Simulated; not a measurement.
Consider linear B chain, C set into the chain.

The cell holds 17 atoms: 16 B and 1 C. Its edges and angles: a = 7.500 Å, b = 7.500 Å, c = 26.262 Å, α = 90.0°, β = 90.0°, γ = 90.0°. Regions: held atoms, 8 atoms (8 B); free atoms, 9 atoms (8 B and 1 C). Vacuum lies along a and b. The structure's axis is c.

```xyz
17
Lattice="7.5000 0.0000 0.0000 0.0000 7.5000 0.0000 0.0000 0.0000 26.2624" Properties=species:S:1:pos:R:3
B     3.7500    3.7500    0.0000
B     3.7500    3.7500    1.5490
B     3.7500    3.7500    3.0981
B     3.7500    3.7500    4.6471
B     3.7500    3.7500    6.2256
B     3.7500    3.7500    7.8015
B     3.7500    3.7500    9.3644
B     3.7500    3.7500   10.9352
B     3.7500    3.7500   12.5320
B     3.7500    3.7500   15.3334
B     3.7500    3.7500   16.9299
B     3.7500    3.7500   18.5018
B     3.7500    3.7500   20.0662
B     3.7500    3.7500   21.6152
B     3.7500    3.7500   23.1643
B     3.7500    3.7500   24.7133
C     3.7500    3.7500   13.9327
```

Computed with an electronic-structure code: DFT PBE, plane waves, PAW; transmission of a junction in a chain. Run with cutoff 420 eV, 1×1×5 k-mesh, Fermi-Dirac occupations, smearing width 0.05 eV, defect C set into the chain.

**Question.** Give the transmission against energy at this level of theory.

Each channel passes at most one electron wave, so a value between whole numbers means that at least one channel is partly reflected. The transmission at the Fermi level comes to 1.56.

The transmission, one spin by energy, zero at the Fermi level:

energy (eV), transmission, one spin and a bar:
```
   -2.000       0.00 
   -1.895       0.00 
   -1.790       0.00 
   -1.685       0.00 
   -1.615       0.00 
   -1.510       0.00 
   -1.405       0.00 
   -1.300       0.00 
   -1.195       0.00 
   -1.090       0.00 
   -0.985       0.00 
   -0.915       0.06 #
   -0.810       0.34 ######
   -0.705       0.61 ############
   -0.600       0.89 #################
   -0.495       1.14 ######################
   -0.390       1.32 #########################
   -0.285       1.44 ###########################
   -0.215       1.50 ############################
   -0.110       1.54 #############################
   -0.005       1.56 ##############################
    0.100       1.55 #############################
    0.205       1.53 #############################
    0.310       1.51 #############################
    0.415       1.49 ############################
    0.485       1.48 ############################
    0.590       1.47 ############################
    0.695       1.47 ############################
    0.800       1.47 ############################
    0.905       1.48 ############################
    1.010       1.49 ############################
    1.115       1.50 ############################
    1.185       1.50 #############################
    1.290       1.51 #############################
    1.395       1.52 #############################
    1.500       1.53 #############################
    1.605       1.55 #############################
    1.710       1.56 ##############################
    1.815       1.57 ##############################
    1.885       1.58 ##############################
```

Cost of the run (SCF, transmission and DOS, PBE, B16C, 17 atoms, k-mesh 1×1×5, cutoff 420 eV): 14 s of wall time on 4 threads of Intel Xeon Platinum 8488C (Sapphire Rapids), shared host.

[Logs are printed without paths, hosts, clocks, repeated set-up lines and the standing remarks that a program may print on its own settings, such as how far it seeks lower states.]

[Hosts, paths, dates, database ids (printed as entryN), source tags and the programs' standing remarks are cut or masked in the printed files.]
